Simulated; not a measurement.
# Simulated STM of Pt(100)-(2x1) missing row, part 3 of 3

Wanted: filled- and empty-state images of Pt(100)-(2x1) missing row.

Plane-wave DFT, r2SCAN, built-in PAW (the session's first sound run).

So far, work function, upper face (eV): step 2 (relaxation) 5.26; step 3 (images and spectra) 5.24.

### Step 4. Varying the input

Level of this step: plane-wave DFT, r2SCAN, built-in PAW; Tersoff-Hamann images.

A run with a changed input: it repeats the earlier run that gave the images with kpoints.mp_grid.grid from [12, 22, 1] to [3, 6, 1]; its output block differs too.

Contents of input.yaml:

```yaml
crystal:
  lattice:
    - [5.5437171645, 0.0, 0.0]
    - [0.0, 2.7718585823, 0.0]
    - [0.0, 0.0, 22.88]
  atoms:
    - { symbol: Pt, position: [0.25, 0.5, 0.3715034965] }
    - { symbol: Pt, position: [0.75, 0.5, 0.3715034965] }
    - { symbol: Pt, position: [0.0, 0.0, 0.4571678322] }
    - { symbol: Pt, position: [0.5, 0.0, 0.4571678322] }
    - { symbol: Pt, position: [0.2630075393, 0.5, 0.5429728048] }
    - { symbol: Pt, position: [0.7369924607, 0.5, 0.5429728048] }
    - { symbol: Pt, position: [0.0, 0.0, 0.618616313] }
kpoints:
  mp_grid: { grid: [3, 6, 1] }
hamiltonian:
  xc: r2scan
scf:
  occupations: { method: fermi_dirac, width: 0.05 }
  convergence: { dr2_threshold: 1.0e-09 }
  n_extra_bands: 17
efield:
  axis: 3
  dipole_correction: true
  ramp_position: 0.97
  ramp_width: 0.06
output:
  band_densities: [{ e_range: [-0.5, 0] }, { e_range: [0, 0.5] }]
  write_potential: true
  write_density: true
  volumetric_format: npy
```

The run is started by

```sh
$ dft run input.yaml --threads 4 --pin off --max-ram 6144MiB --backend cpu --events-out ev --progress --plain --runs-dir out
```

Numbers of over 12 decimals in the logs are rounded to 6 here.

The log of the run:

```text
[...]
Crystal: 7 atoms, lattice volume = 351.583 Å³
Basis set: ecut = 500 eV, 8917 PW (Γ), exchange–correlation on 180×96×720 points (64 copies of the dense FFT grid, shifted against one another)
Bands: 80, of which v1, the nominal top of the filled ones, is band 63 counted from 1 (62 counted from 0)
Symmetry: 4 space group operations
[...]
k-points: 8 of 18
[...]
SCF iter   1: F=—  HF=-87753.583364 eV  |F-HF|=—  |Δ(HF+E_count)|=         —  Δρ=1.18e-2  dr2=1.28e0  dr2_τ=1.06e-1  ethr=1.77e-3  p=0.025 e·Å  D=1.28e-2 V/Å  ΔV_dip=-0.29 eV  dr2_dipole=3.53e-1  V_vac-E_F(+/−)=5.35/5.64 eV  ⟨swp⟩=8.2  Hψ=2836  notcnv=0  defer=22
[...]
SCF iter  19: F=-87753.621737 eV  HF=-87753.621737 eV  |F-HF|=6.84e-10  |Δ(HF+E_count)|=  9.02e-10  Δρ=2.01e-7  dr2=6.91e-10  dr2_τ=1.89e-11  ethr=1.00e-12  p=0.036 e·Å  D=1.84e-2 V/Å  ΔV_dip=-0.42 eV  dr2_dipole=1.25e-11  V_vac-E_F(+/−)=5.23/5.65 eV  ⟨swp⟩=4.6  Hψ=1795  notcnv=0
SCF 1 converged in 19 iterations: F = -87753.621737 eV  dr2 = 6.91e-10
[...]
SCF converged after 19 iterations
[...]
Free energy (F): -87753.621737 eV
[...]
Internal energy: -87753.516441 eV  (E = F + TS)
E sigma→0 (E₀):  -87753.569089 eV
Entropy (-TS):   -0.105296 eV (-15.042 meV/atom)
Fermi energy:    3.091305 eV
Dipole field:    D = 0.018362 V/Å  (p = 0.035677 e·Å, saw-weighted, corrected)
Work function:   Φ+ = 5.2262 eV   Φ− = 5.6464 eV
[...]
--- Band table (eV; the first three rows and the last of 8) ---
  k-point 0: bands = [... 59 lower, 2.4776, 2.7741, 2.8698, 3.1431, 3.2661, 3.3286, 3.4230, 3.8795, ... 13 higher]
  k-point 1: bands = [... 59 lower, 2.3084, 2.5742, 2.6996, 2.9752, 3.1035, 3.1504, 3.4647, 5.2433, ... 13 higher]
  k-point 2: bands = [... 59 lower, 2.5262, 2.7086, 2.9851, 3.1224, 3.2702, 3.4862, 4.4837, 6.3401, ... 13 higher]
  k-point 7: bands = [... 59 lower, 3.0432, 3.1665, 3.1702, 3.4602, 5.5581, 5.6972, 6.0097, 6.1743, ... 13 higher]
--- Band densities, each state counted as filled ---
  window                                       electrons  max residual (eV)  cut levels
  e_range: [-0.5, 0]                            4.222222             1.6e-6           0
  e_range: [0, 0.5]                             4.777778             5.6e-6           0
```

Run time: 29 s. Hardware: 4 threads of Arm Neoverse V2, shared host; peak memory 1.6 GiB; 1.8 min of CPU time.

| quantity | this run | earlier run | difference |
| --- | --- | --- | --- |
| work function, upper face (eV) | 5.226 | 5.242 | -0.016 |
| work function, lower face (eV) | 5.646 | 5.710 | -0.064 |
| dipole along the normal (e·Å) | 0.03568 | 0.03971 | -0.0040 |
| decay constant at -0.5 V (Å⁻¹) | 1.334 | 1.322 | 0.012 |
| decay constant at +0.5 V (Å⁻¹) | 1.229 | 1.236 | -0.0071 |

What moves beyond 0.01 in its unit (for the dipole 0.5 % and 5e-5 e·Å): dipole along the normal (-0.00403 e·Å), work function, lower face (-0.0637 eV), work function, upper face (-0.0162 eV) and decay constant at -0.5 V (+0.012 Å⁻¹).

The change shows in the results, which are not taken further.

### Step 5. The same run with other settings

Another changed input: it repeats the earlier run that gave the images with kpoints.mp_grid.grid from [12, 22, 1] to [8, 15, 1]; its output block differs too.

input.yaml, as its differences from that of step 4:

```diff
@@ -14,3 +14,3 @@
 kpoints:
-  mp_grid: { grid: [3, 6, 1] }
+  mp_grid: { grid: [8, 15, 1] }
 hamiltonian:
```

The log of the run:

```text
[...]
Crystal: 7 atoms, lattice volume = 351.583 Å³
Basis set: ecut = 500 eV, 8917 PW (Γ), exchange–correlation on 180×96×720 points (64 copies of the dense FFT grid, shifted against one another)
Bands: 80, of which v1, the nominal top of the filled ones, is band 63 counted from 1 (62 counted from 0)
Symmetry: 4 space group operations
[...]
k-points: 40 of 120
[...]
SCF iter   1: F=—  HF=-87753.426937 eV  |F-HF|=—  |Δ(HF+E_count)|=         —  Δρ=1.06e-2  dr2=8.09e-1  dr2_τ=9.92e-2  ethr=1.77e-3  p=0.025 e·Å  D=1.28e-2 V/Å  ΔV_dip=-0.29 eV  dr2_dipole=1.84e-1  V_vac-E_F(+/−)=5.33/5.63 eV  ⟨swp⟩=8.2  Hψ=14034  notcnv=0  defer=136
[...]
SCF iter  20: F=-87753.460509 eV  HF=-87753.460509 eV  |F-HF|=2.47e-10  |Δ(HF+E_count)|=  1.46e-10  Δρ=7.89e-8  dr2=1.68e-10  dr2_τ=2.89e-12  ethr=1.00e-12  p=0.040 e·Å  D=2.05e-2 V/Å  ΔV_dip=-0.47 eV  dr2_dipole=1.67e-11  V_vac-E_F(+/−)=5.25/5.71 eV  ⟨swp⟩=5.0  Hψ=7846  notcnv=0
SCF 1 converged in 20 iterations: F = -87753.460509 eV  dr2 = 1.68e-10
[...]
SCF converged after 20 iterations
[...]
Free energy (F): -87753.460509 eV
[...]
Internal energy: -87753.346317 eV  (E = F + TS)
E sigma→0 (E₀):  -87753.403413 eV
Entropy (-TS):   -0.114193 eV (-16.313 meV/atom)
Fermi energy:    3.073135 eV
Dipole field:    D = 0.020446 V/Å  (p = 0.039727 e·Å, saw-weighted, corrected)
Work function:   Φ+ = 5.2464 eV   Φ− = 5.7142 eV
[...]
--- Band table (eV; the first three rows and the last of 40) ---
  k-point 0: bands = [... 59 lower, 2.4566, 2.7226, 2.8241, 3.0742, 3.2366, 3.3057, 3.3981, 3.8542, ... 13 higher]
  k-point 1: bands = [... 59 lower, 2.5094, 2.5691, 2.7005, 2.9527, 3.0604, 3.1193, 3.3433, 4.3121, ... 13 higher]
  k-point 2: bands = [... 59 lower, 2.3639, 2.5869, 2.5943, 2.9241, 2.9329, 3.0636, 3.4201, 4.9408, ... 13 higher]
  k-point 39: bands = [... 59 lower, 2.9811, 3.1210, 3.2518, 3.2738, 5.0858, 5.1633, 6.1707, 6.8047, ... 13 higher]
--- Band densities, each state counted as filled ---
  window                                       electrons  max residual (eV)  cut levels
  e_range: [-0.5, 0]                            4.816667             1.8e-6           0
  e_range: [0, 0.5]                             4.866667             5.4e-6           0
```

It took 1.9 min on 4 threads; peak memory 2.4 GiB.

```csv
quantity,this run,earlier run,difference
"work function, upper face (eV)",5.246,5.242,0.0039
"work function, lower face (eV)",5.714,5.710,0.0041
dipole along the normal (e·Å),0.03973,0.03971,1.5e-5
decay constant at -0.5 V (Å⁻¹),1.322,1.322,-4.8e-4
decay constant at +0.5 V (Å⁻¹),1.235,1.236,-7.3e-4
```

Nothing in the table moves by 0.01 in its unit (for the dipole 0.5 % and 5e-5 e·Å).

The change did no harm here.

### Step 6. Summary of results

- work function: 5.24 eV
- filled states, sample bias -0.1 V, setpoint the mean density at 4 Å: corrugation 0.52 Å, highest over Pt
- filled states, sample bias -0.5 V, setpoint the mean density at 4 Å: corrugation 0.57 Å, highest over Pt
- filled states, sample bias -1 V, setpoint the mean density at 4 Å: corrugation 0.77 Å, highest over Pt
- empty states, sample bias +0.1 V, setpoint the mean density at 4 Å: corrugation 0.60 Å, highest over Pt
- empty states, sample bias +0.5 V, setpoint the mean density at 4 Å: corrugation 0.63 Å, highest over Pt
- empty states, sample bias +1 V, setpoint the mean density at 4 Å: corrugation 0.69 Å, highest over Pt

In words: The bright spots lie over Pt in the filled states and over Pt in the empty states, with corrugations from 0.52 to 0.77 Å. Between 3 and 5 Å the density falls as exp(−2κz) with κ from 1.22 to 1.35 Å⁻¹, so the current drops by a factor of 12 to 15 per ångström. Windows of 0.1 eV or less hold few states of the mesh, so their images are sensitive to sampling. The Tersoff-Hamann model takes an s-wave tip and leaves out forces between tip and sample. Images nearer than 3 Å are at the edge of what it can describe. The in-plane cell was held at the value typed in, not relaxed. Spin-orbit coupling is left out, which matters for the bands of elements this heavy.

[Logs are printed without paths, hosts, clocks, repeated set-up lines and the standing remarks that a program may print on its own settings, such as how far it seeks lower states.]

[Hosts, paths, dates, database ids (printed as entryN), source tags and the programs' standing remarks are cut or masked in the printed files.]
